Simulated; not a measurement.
# Photoemission of amorphous Ge, part 3 of 6

Aim: make a small model of amorphous Ge and see how disorder spreads its core levels and valence spectrum.

DFT, PBEsol, plane-wave PAW, scalar-relativistic; PAW set soft_1.

So far. Step 3 (Dynamics at 2200 K): Beyond half the shortest lattice vector, 4.5 Å, g(r) counts periodic images.

## Step 4: Dynamics at 1210 K

A short run with the thermostat set to 1210 K, starting from rest and too brief to equilibrate, lets it settle further; the cutoff and mesh are cut down, since only a plausible structure is wanted.

Contents of input.yaml:

```yaml
crystal:
  lattice:
    - [8.9779155195, 0.0, 0.0]
    - [0.0, 8.9779155195, 0.0]
    - [0.0, 0.0, 8.9779155195]
  atoms:
    - { symbol: Ge, position: [0.2471257859, 0.553486487, 0.6539636217] }
    - { symbol: Ge, position: [0.0609574834, 0.7587755739, 0.6333470729] }
    - { symbol: Ge, position: [0.0048363184, 0.0274964391, 0.1001848137] }
    - { symbol: Ge, position: [0.4871253711, 0.7616033908, 0.2562585815] }
    - { symbol: Ge, position: [0.6141512258, 0.5772877465, 0.3820664129] }
    - { symbol: Ge, position: [0.4717700389, 1.0764788497, 0.8388280289] }
    - { symbol: Ge, position: [0.5750733703, 0.2844071631, 0.2560660333] }
    - { symbol: Ge, position: [0.5705393875, 0.9083665891, 0.5208998642] }
    - { symbol: Ge, position: [0.7599175595, 0.118803459, -0.116936014] }
    - { symbol: Ge, position: [0.2046099239, 1.1280270748, 0.9382992418] }
    - { symbol: Ge, position: [0.7210254026, 0.6709983443, 0.6828623422] }
    - { symbol: Ge, position: [0.5212035462, 0.4602421273, 0.6083333484] }
    - { symbol: Ge, position: [0.8932337307, 0.4961149637, 0.7776973605] }
    - { symbol: Ge, position: [0.5379000586, 0.3439660863, -0.1516399502] }
    - { symbol: Ge, position: [0.446075864, 0.6534086402, 0.9850870577] }
    - { symbol: Ge, position: [0.2649754517, 0.1282663466, 0.2671530285] }
    - { symbol: Ge, position: [-0.1665369632, 0.3555722057, 0.5519157679] }
    - { symbol: Ge, position: [0.4815394753, 1.0310090558, 0.1257462537] }
    - { symbol: Ge, position: [-0.1604091347, 0.2544723755, 0.1400758695] }
    - { symbol: Ge, position: [1.1368115767, 0.311986416, 0.4914973416] }
    - { symbol: Ge, position: [0.6649373716, -0.1683351609, 0.0929621891] }
    - { symbol: Ge, position: [0.7470088274, 1.0318706385, 0.3156294977] }
    - { symbol: Ge, position: [1.3201713131, 0.8231476643, 0.7033132242] }
    - { symbol: Ge, position: [1.1340828068, -0.0012025812, 0.5110255047] }
    - { symbol: Ge, position: [0.604393838, 0.1600673648, 0.5193169947] }
    - { symbol: Ge, position: [0.3439001342, 0.1978873598, 0.5755430609] }
    - { symbol: Ge, position: [0.8215024843, 0.9699249061, 0.6504948865] }
    - { symbol: Ge, position: [1.0012726278, 1.1835070761, 0.7196457947] }
    - { symbol: Ge, position: [0.7236937334, 0.5548154815, 0.01878134] }
    - { symbol: Ge, position: [0.1253119031, 0.44091738, -0.1310020498] }
kpoints:
  mp_grid: { grid: [1, 1, 1] }
scf:
  occupations: { method: fermi_dirac, width: 0.1 }
  n_extra_bands: 21
hamiltonian:
  xc: pbesol
  pseudopotentials: { kind: paw, paw: { folder: soft_1 }, xc_functional: pbe }
output:
  forces: true
basis:
  ecutwfc: 320
md:
  timestep: 2.5
  n_steps: 396
  ensemble: nvt_langevin
  temperature: 1210
  seed: 0
```

Run with:

```bash
$ dft run input.yaml --threads 8 --pin off --max-ram 23552MiB --backend cpu --events-out ev --progress --plain --runs-dir out
```

Numbers of over 12 decimals in the logs are rounded to 6 here.

The program printed:

```text
[...]
Crystal: 30 atoms, lattice volume = 723.647 Å³
Basis set: ecut = 320 eV, 9435 PW (Γ), exchange–correlation on 108×108×108 points (8 copies of the dense FFT grid, shifted against one another)
Bands: 231, of which v1, the nominal top of the filled ones, is band 210 counted from 1 (209 counted from 0)
Symmetry: 1 space group operations
k-points: 1
[...]
SCF iter   1: F=—  HF=-127594.537586 eV  |F-HF|=—  |Δ(HF+E_count)|=         —  Δρ=2.21e-2  dr2=8.11e0  ethr=3.10e-3  ⟨swp⟩=6.0  Hψ=853  notcnv=0
[...]
SCF iter  11: F=-127592.770480 eV  HF=-127592.770480 eV  |F-HF|=2.36e-9  |Δ(HF+E_count)|=   1.24e-8  Δρ=5.72e-7  dr2=4.76e-9  ethr=7.14e-12  ⟨swp⟩=4.0  Hψ=719  notcnv=0
SCF 1 converged in 11 iterations: F = -127592.770480 eV  dr2 = 4.76e-9
[...]
md step     0: t =     0.00 fs  T =     0.0 K  F+E_penalty+E_count = -127592.77048020 eV  E_kin = 0.000000 eV  (11 SCF iters)
[...]
SCF iter   6: F=-127592.813906 eV  HF=-127592.813906 eV  |F-HF|=9.17e-9  |Δ(HF+E_count)|=   2.53e-8  Δρ=9.17e-7  dr2=1.36e-8  ethr=7.14e-12  ⟨swp⟩=3.0  Hψ=753  notcnv=0
SCF 2 converged in 6 iterations: F = -127592.813906 eV  dr2 = 1.36e-8
md step     1: t =     2.50 fs  T =    74.6 K  F+E_penalty+E_count = -127592.81390628 eV  E_kin = 0.289316 eV  (6 SCF iters)
[...]
SCF iter   7: F=-127592.915226 eV  HF=-127592.915226 eV  |F-HF|=5.78e-9  |Δ(HF+E_count)|=   5.84e-9  Δρ=7.45e-7  dr2=8.94e-9  ethr=7.14e-12  ⟨swp⟩=4.0  Hψ=719  notcnv=0
SCF 3 converged in 7 iterations: F = -127592.915226 eV  dr2 = 8.94e-9
md step     2: t =     5.00 fs  T =   153.8 K  F+E_penalty+E_count = -127592.91522575 eV  E_kin = 0.596272 eV  (7 SCF iters)
[... from here on, the SCF cycles and remarks between the steps are left out ...]
md step     3: t =     7.50 fs  T =   235.9 K  F+E_penalty+E_count = -127593.05743689 eV  E_kin = 0.914726 eV  (7 SCF iters)
md step     4: t =    10.00 fs  T =   299.1 K  F+E_penalty+E_count = -127593.24739910 eV  E_kin = 1.159736 eV  (7 SCF iters)
md step     5: t =    12.50 fs  T =   365.9 K  F+E_penalty+E_count = -127593.47505682 eV  E_kin = 1.418738 eV  (6 SCF iters)
md step     6: t =    15.00 fs  T =   489.2 K  F+E_penalty+E_count = -127593.73409602 eV  E_kin = 1.897162 eV  (6 SCF iters)
md step     7: t =    17.50 fs  T =   575.1 K  F+E_penalty+E_count = -127594.01047719 eV  E_kin = 2.230176 eV  (6 SCF iters)
md step     8: t =    20.00 fs  T =   677.8 K  F+E_penalty+E_count = -127594.30303793 eV  E_kin = 2.628210 eV  (6 SCF iters)
md step     9: t =    22.50 fs  T =   787.1 K  F+E_penalty+E_count = -127594.60839975 eV  E_kin = 3.052076 eV  (6 SCF iters)
md step    10: t =    25.00 fs  T =  1020.4 K  F+E_penalty+E_count = -127594.91842425 eV  E_kin = 3.957037 eV  (7 SCF iters)
md step    11: t =    27.50 fs  T =  1025.4 K  F+E_penalty+E_count = -127595.20375078 eV  E_kin = 3.976137 eV  (6 SCF iters)
md step    12: t =    30.00 fs  T =  1013.8 K  F+E_penalty+E_count = -127595.43802330 eV  E_kin = 3.931201 eV  (6 SCF iters)
md step    13: t =    32.50 fs  T =  1036.9 K  F+E_penalty+E_count = -127595.63882142 eV  E_kin = 4.020925 eV  (6 SCF iters)
md step    14: t =    35.00 fs  T =  1073.6 K  F+E_penalty+E_count = -127595.82475374 eV  E_kin = 4.163050 eV  (6 SCF iters)
md step    15: t =    37.50 fs  T =  1129.6 K  F+E_penalty+E_count = -127595.98980960 eV  E_kin = 4.380512 eV  (5 SCF iters)
md step    16: t =    40.00 fs  T =  1075.3 K  F+E_penalty+E_count = -127596.12478199 eV  E_kin = 4.169822 eV  (6 SCF iters)
md step    17: t =    42.50 fs  T =  1190.5 K  F+E_penalty+E_count = -127596.23469498 eV  E_kin = 4.616499 eV  (6 SCF iters)
md step    18: t =    45.00 fs  T =  1144.2 K  F+E_penalty+E_count = -127596.31271227 eV  E_kin = 4.437022 eV  (5 SCF iters)
md step    19: t =    47.50 fs  T =  1202.1 K  F+E_penalty+E_count = -127596.35562939 eV  E_kin = 4.661674 eV  (6 SCF iters)
md step    20: t =    50.00 fs  T =  1217.4 K  F+E_penalty+E_count = -127596.37405841 eV  E_kin = 4.720667 eV  (7 SCF iters)
md step    21: t =    52.50 fs  T =  1192.8 K  F+E_penalty+E_count = -127596.37356513 eV  E_kin = 4.625350 eV  (6 SCF iters)
md step    22: t =    55.00 fs  T =  1260.2 K  F+E_penalty+E_count = -127596.36421425 eV  E_kin = 4.886785 eV  (6 SCF iters)
md step    23: t =    57.50 fs  T =  1228.2 K  F+E_penalty+E_count = -127596.34114147 eV  E_kin = 4.762746 eV  (6 SCF iters)
md step    24: t =    60.00 fs  T =  1151.4 K  F+E_penalty+E_count = -127596.30332830 eV  E_kin = 4.464986 eV  (6 SCF iters)
md step    25: t =    62.50 fs  T =  1158.6 K  F+E_penalty+E_count = -127596.26230410 eV  E_kin = 4.492878 eV  (6 SCF iters)
md step    26: t =    65.00 fs  T =  1112.0 K  F+E_penalty+E_count = -127596.23223153 eV  E_kin = 4.311972 eV  (6 SCF iters)
md step    27: t =    67.50 fs  T =  1144.9 K  F+E_penalty+E_count = -127596.21944883 eV  E_kin = 4.439635 eV  (6 SCF iters)
md step    28: t =    70.00 fs  T =  1166.1 K  F+E_penalty+E_count = -127596.21280641 eV  E_kin = 4.521827 eV  (5 SCF iters)
md step    29: t =    72.50 fs  T =  1129.4 K  F+E_penalty+E_count = -127596.21117509 eV  E_kin = 4.379421 eV  (6 SCF iters)
md step    30: t =    75.00 fs  T =  1134.7 K  F+E_penalty+E_count = -127596.21740204 eV  E_kin = 4.400027 eV  (7 SCF iters)
md step    31: t =    77.50 fs  T =  1134.8 K  F+E_penalty+E_count = -127596.22630105 eV  E_kin = 4.400487 eV  (6 SCF iters)
md step    32: t =    80.00 fs  T =  1137.3 K  F+E_penalty+E_count = -127596.23864174 eV  E_kin = 4.410169 eV  (6 SCF iters)
md step    33: t =    82.50 fs  T =  1125.2 K  F+E_penalty+E_count = -127596.26340189 eV  E_kin = 4.363246 eV  (6 SCF iters)
md step    34: t =    85.00 fs  T =  1155.3 K  F+E_penalty+E_count = -127596.28765207 eV  E_kin = 4.479834 eV  (5 SCF iters)
md step    35: t =    87.50 fs  T =  1244.1 K  F+E_penalty+E_count = -127596.28346595 eV  E_kin = 4.824240 eV  (5 SCF iters)
md step    36: t =    90.00 fs  T =  1215.2 K  F+E_penalty+E_count = -127596.25517409 eV  E_kin = 4.712309 eV  (5 SCF iters)
md step    37: t =    92.50 fs  T =  1204.5 K  F+E_penalty+E_count = -127596.23191489 eV  E_kin = 4.670875 eV  (6 SCF iters)
md step    38: t =    95.00 fs  T =  1111.0 K  F+E_penalty+E_count = -127596.23040261 eV  E_kin = 4.308211 eV  (5 SCF iters)
md step    39: t =    97.50 fs  T =  1017.0 K  F+E_penalty+E_count = -127596.24707200 eV  E_kin = 3.943701 eV  (5 SCF iters)
[...]
md step    78: t =   195.00 fs  T =  1453.9 K  F+E_penalty+E_count = -127596.43356892 eV  E_kin = 5.637983 eV  (6 SCF iters)
md step    79: t =   197.50 fs  T =  1472.6 K  F+E_penalty+E_count = -127596.40399623 eV  E_kin = 5.710497 eV  (6 SCF iters)
md step    80: t =   200.00 fs  T =  1480.8 K  F+E_penalty+E_count = -127596.34452007 eV  E_kin = 5.742210 eV  (8 SCF iters)
md step    81: t =   202.50 fs  T =  1467.5 K  F+E_penalty+E_count = -127596.27337575 eV  E_kin = 5.690699 eV  (6 SCF iters)
md step    82: t =   205.00 fs  T =  1368.9 K  F+E_penalty+E_count = -127596.20031855 eV  E_kin = 5.308133 eV  (6 SCF iters)
md step    83: t =   207.50 fs  T =  1252.3 K  F+E_penalty+E_count = -127596.13318462 eV  E_kin = 4.856070 eV  (6 SCF iters)
md step    84: t =   210.00 fs  T =  1281.2 K  F+E_penalty+E_count = -127596.07530245 eV  E_kin = 4.968285 eV  (6 SCF iters)
md step    85: t =   212.50 fs  T =  1240.6 K  F+E_penalty+E_count = -127596.02281482 eV  E_kin = 4.810608 eV  (6 SCF iters)
md step    86: t =   215.00 fs  T =  1356.2 K  F+E_penalty+E_count = -127595.96365439 eV  E_kin = 5.259051 eV  (5 SCF iters)
md step    87: t =   217.50 fs  T =  1275.3 K  F+E_penalty+E_count = -127595.89417487 eV  E_kin = 4.945252 eV  (5 SCF iters)
md step    88: t =   220.00 fs  T =  1304.8 K  F+E_penalty+E_count = -127595.83160194 eV  E_kin = 5.059905 eV  (6 SCF iters)
SCF iter   1: F=—  HF=-127595.788891 eV  |F-HF|=—  |Δ(HF+E_count)|=         —  Δρ=1.48e-4  dr2=1.31e-4  ethr=4.13e-7  ⟨swp⟩=3.0  Hψ=729  notcnv=0
[...]
SCF iter   6: F=-127595.789207 eV  HF=-127595.789207 eV  |F-HF|=4.80e-9  |Δ(HF+E_count)|=   2.11e-9  Δρ=5.77e-7  dr2=6.78e-9  ethr=7.14e-12  ⟨swp⟩=4.0  Hψ=711  notcnv=0
SCF 90 converged in 6 iterations: F = -127595.789207 eV  dr2 = 6.78e-9
md step    89: t =   222.50 fs  T =  1251.5 K  F+E_penalty+E_count = -127595.78920655 eV  E_kin = 4.853054 eV  (6 SCF iters)
[...]
SCF iter   1: F=—  HF=-127595.766135 eV  |F-HF|=—  |Δ(HF+E_count)|=         —  Δρ=9.92e-4  dr2=5.32e-3  ethr=1.26e-6  ⟨swp⟩=3.0  Hψ=1002  notcnv=0
[...]
```

The job ended after 9.1 min (8 threads of Arm Neoverse V1, shared host; peak memory 0.7 GiB).

Rows from the run:

| time (fs) | T (K) | potential (meV/atom) |
| --- | --- | --- |
| 0.0 | 0 | 0.0 |
| 65.0 | 1112 | -115.4 |
| 132.5 | 1088 | -123.5 |
| 197.5 | 1473 | -121.1 |
| 265.0 | 1038 | -89.1 |
| 330.0 | 1027 | -134.6 |
| 395.0 | 1042 | -110.6 |
| 462.5 | 1384 | -117.2 |
| 527.5 | 1560 | -158.6 |
| 595.0 | 1654 | -201.2 |
| 660.0 | 1318 | -183.4 |
| 725.0 | 1289 | -194.3 |
| 792.5 | 1079 | -240.3 |
| 857.5 | 887 | -208.9 |
| 925.0 | 935 | -215.1 |
| 990.0 | 1014 | -226.1 |

Mean square displacement at the end: Ge 2.4 Å².

Positions (Å) and forces (eV/Å) at 990.0 fs:

```xyz
30
Lattice="8.978 0.000 0.000 0.000 8.978 0.000 0.000 0.000 8.978" Properties=species:S:1:pos:R:3:forces:R:3 pbc="T T T"
Ge    1.469    6.147    6.894   -0.369    0.604    0.222
Ge   -0.659    7.433    6.640    0.688   -0.687   -0.119
Ge   -1.116    0.997    0.129   -0.377    0.239   -0.034
Ge    4.036    7.456    1.415   -0.133   -0.397    0.039
Ge    4.580    6.343    3.880    0.208   -0.964    0.505
Ge    3.997   10.281    6.536    1.351    0.818    0.322
Ge    5.345    4.583    1.842    0.861    1.285   -0.222
Ge    5.617    8.293    5.190    0.189    0.316    1.115
Ge    9.519    2.584   -1.173   -1.346   -0.991   -0.115
Ge    2.582   11.448    9.077    0.504   -0.547    0.486
Ge    6.180    6.084    7.071   -0.558    0.256   -1.021
Ge    4.873    4.040    5.492   -0.199    0.142   -0.273
Ge    8.118    4.509    6.839    0.941   -0.074   -0.621
Ge    6.246    2.833   -1.594   -0.659   -0.476   -0.687
Ge    4.306    4.789    8.277   -0.049   -0.253    0.124
Ge    0.935    2.741    2.263    2.713   -0.402   -0.022
Ge   -0.851    2.685    4.977    0.620    0.962   -0.095
Ge    5.255   11.134    0.563    0.314   -0.296   -0.731
Ge   -1.301    2.468    2.472   -1.892    0.576   -0.224
Ge   10.867    2.242    4.677   -0.356    0.110   -0.596
Ge    5.233   -0.325   -0.421   -0.572    0.612   -1.711
Ge    6.033    8.971    1.999   -0.104   -1.051    1.286
Ge   12.752    7.193    6.956   -0.218    0.138   -0.553
Ge   12.339   -0.238    3.811    0.102   -0.175   -0.540
Ge    5.506    1.718    3.839    0.146    0.429    1.931
Ge    3.913    2.820    2.491   -2.712    0.169    1.278
Ge    7.856    9.807    6.427   -0.851    0.027    0.275
Ge   10.640    9.163    6.511   -0.065   -0.218    0.418
Ge    6.614    6.721    0.562    0.218   -0.493    0.604
Ge    2.189    3.769   -2.397    1.606    0.339   -1.041
```

From the last frames. Pair distribution g(r), Ge–Ge against r; read off at these points:

r (Å), pair distribution g(r), Ge–Ge and a bar:
```
     0.04       0.00 
     0.19       0.00 
     0.34       0.00 
     0.49       0.00 
     0.71       0.00 
     0.86       0.00 
     1.01       0.00 
     1.16       0.00 
     1.31       0.00 
     1.46       0.00 
     1.61       0.00 
     1.76       0.00 
     1.99       0.00 
     2.14       0.00 
     2.29       0.53 #####
     2.44       1.44 ############
     2.59       3.44 ##############################
     2.74       2.33 ####################
     2.81       3.45 ##############################
     2.89       1.97 #################
     2.96       2.60 #######################
     3.11       1.21 ###########
     3.26       0.84 #######
     3.41       1.04 #########
     3.56       1.19 ##########
     3.71       0.71 ######
     3.86       0.93 ########
     4.01       0.36 ###
     4.24       0.52 #####
     4.39       0.57 #####
     4.54       1.04 #########
     4.69       1.06 #########
     4.76       1.55 #############
     4.84       1.21 ###########
     4.99       1.26 ###########
     5.14       1.43 ############
     5.29       1.44 #############
     5.51       1.12 ##########
     5.66       0.84 #######
     5.81       0.92 ########
     5.96       0.81 #######
```

Beyond half the shortest lattice vector, 4.5 Å, g(r) counts periodic images.

A gap read on the k-mesh alone can miss the band edges.

Numbers from this step:

- free energy: -127599.5520 eV
- energy at zero smearing: -127599.4748 eV
- smearing term TS: 0.1545 eV
- Fermi energy: 7.474 eV
- gap on the k-mesh: 0.4777 eV

(Part 3 of 6 ends here.)

[Logs are printed without paths, hosts, clocks, repeated set-up lines and the standing remarks that a program may print on its own settings, such as how far it seeks lower states.]

[Hosts, paths, dates, database ids (printed as entryN), source tags and the programs' standing remarks are cut or masked in the printed files.]

[Maps of the electrostatic potential energy from the program leave out the sawtooth potential of an applied field or a dipole correction, so their vacuum need not be flat; work functions include it.]
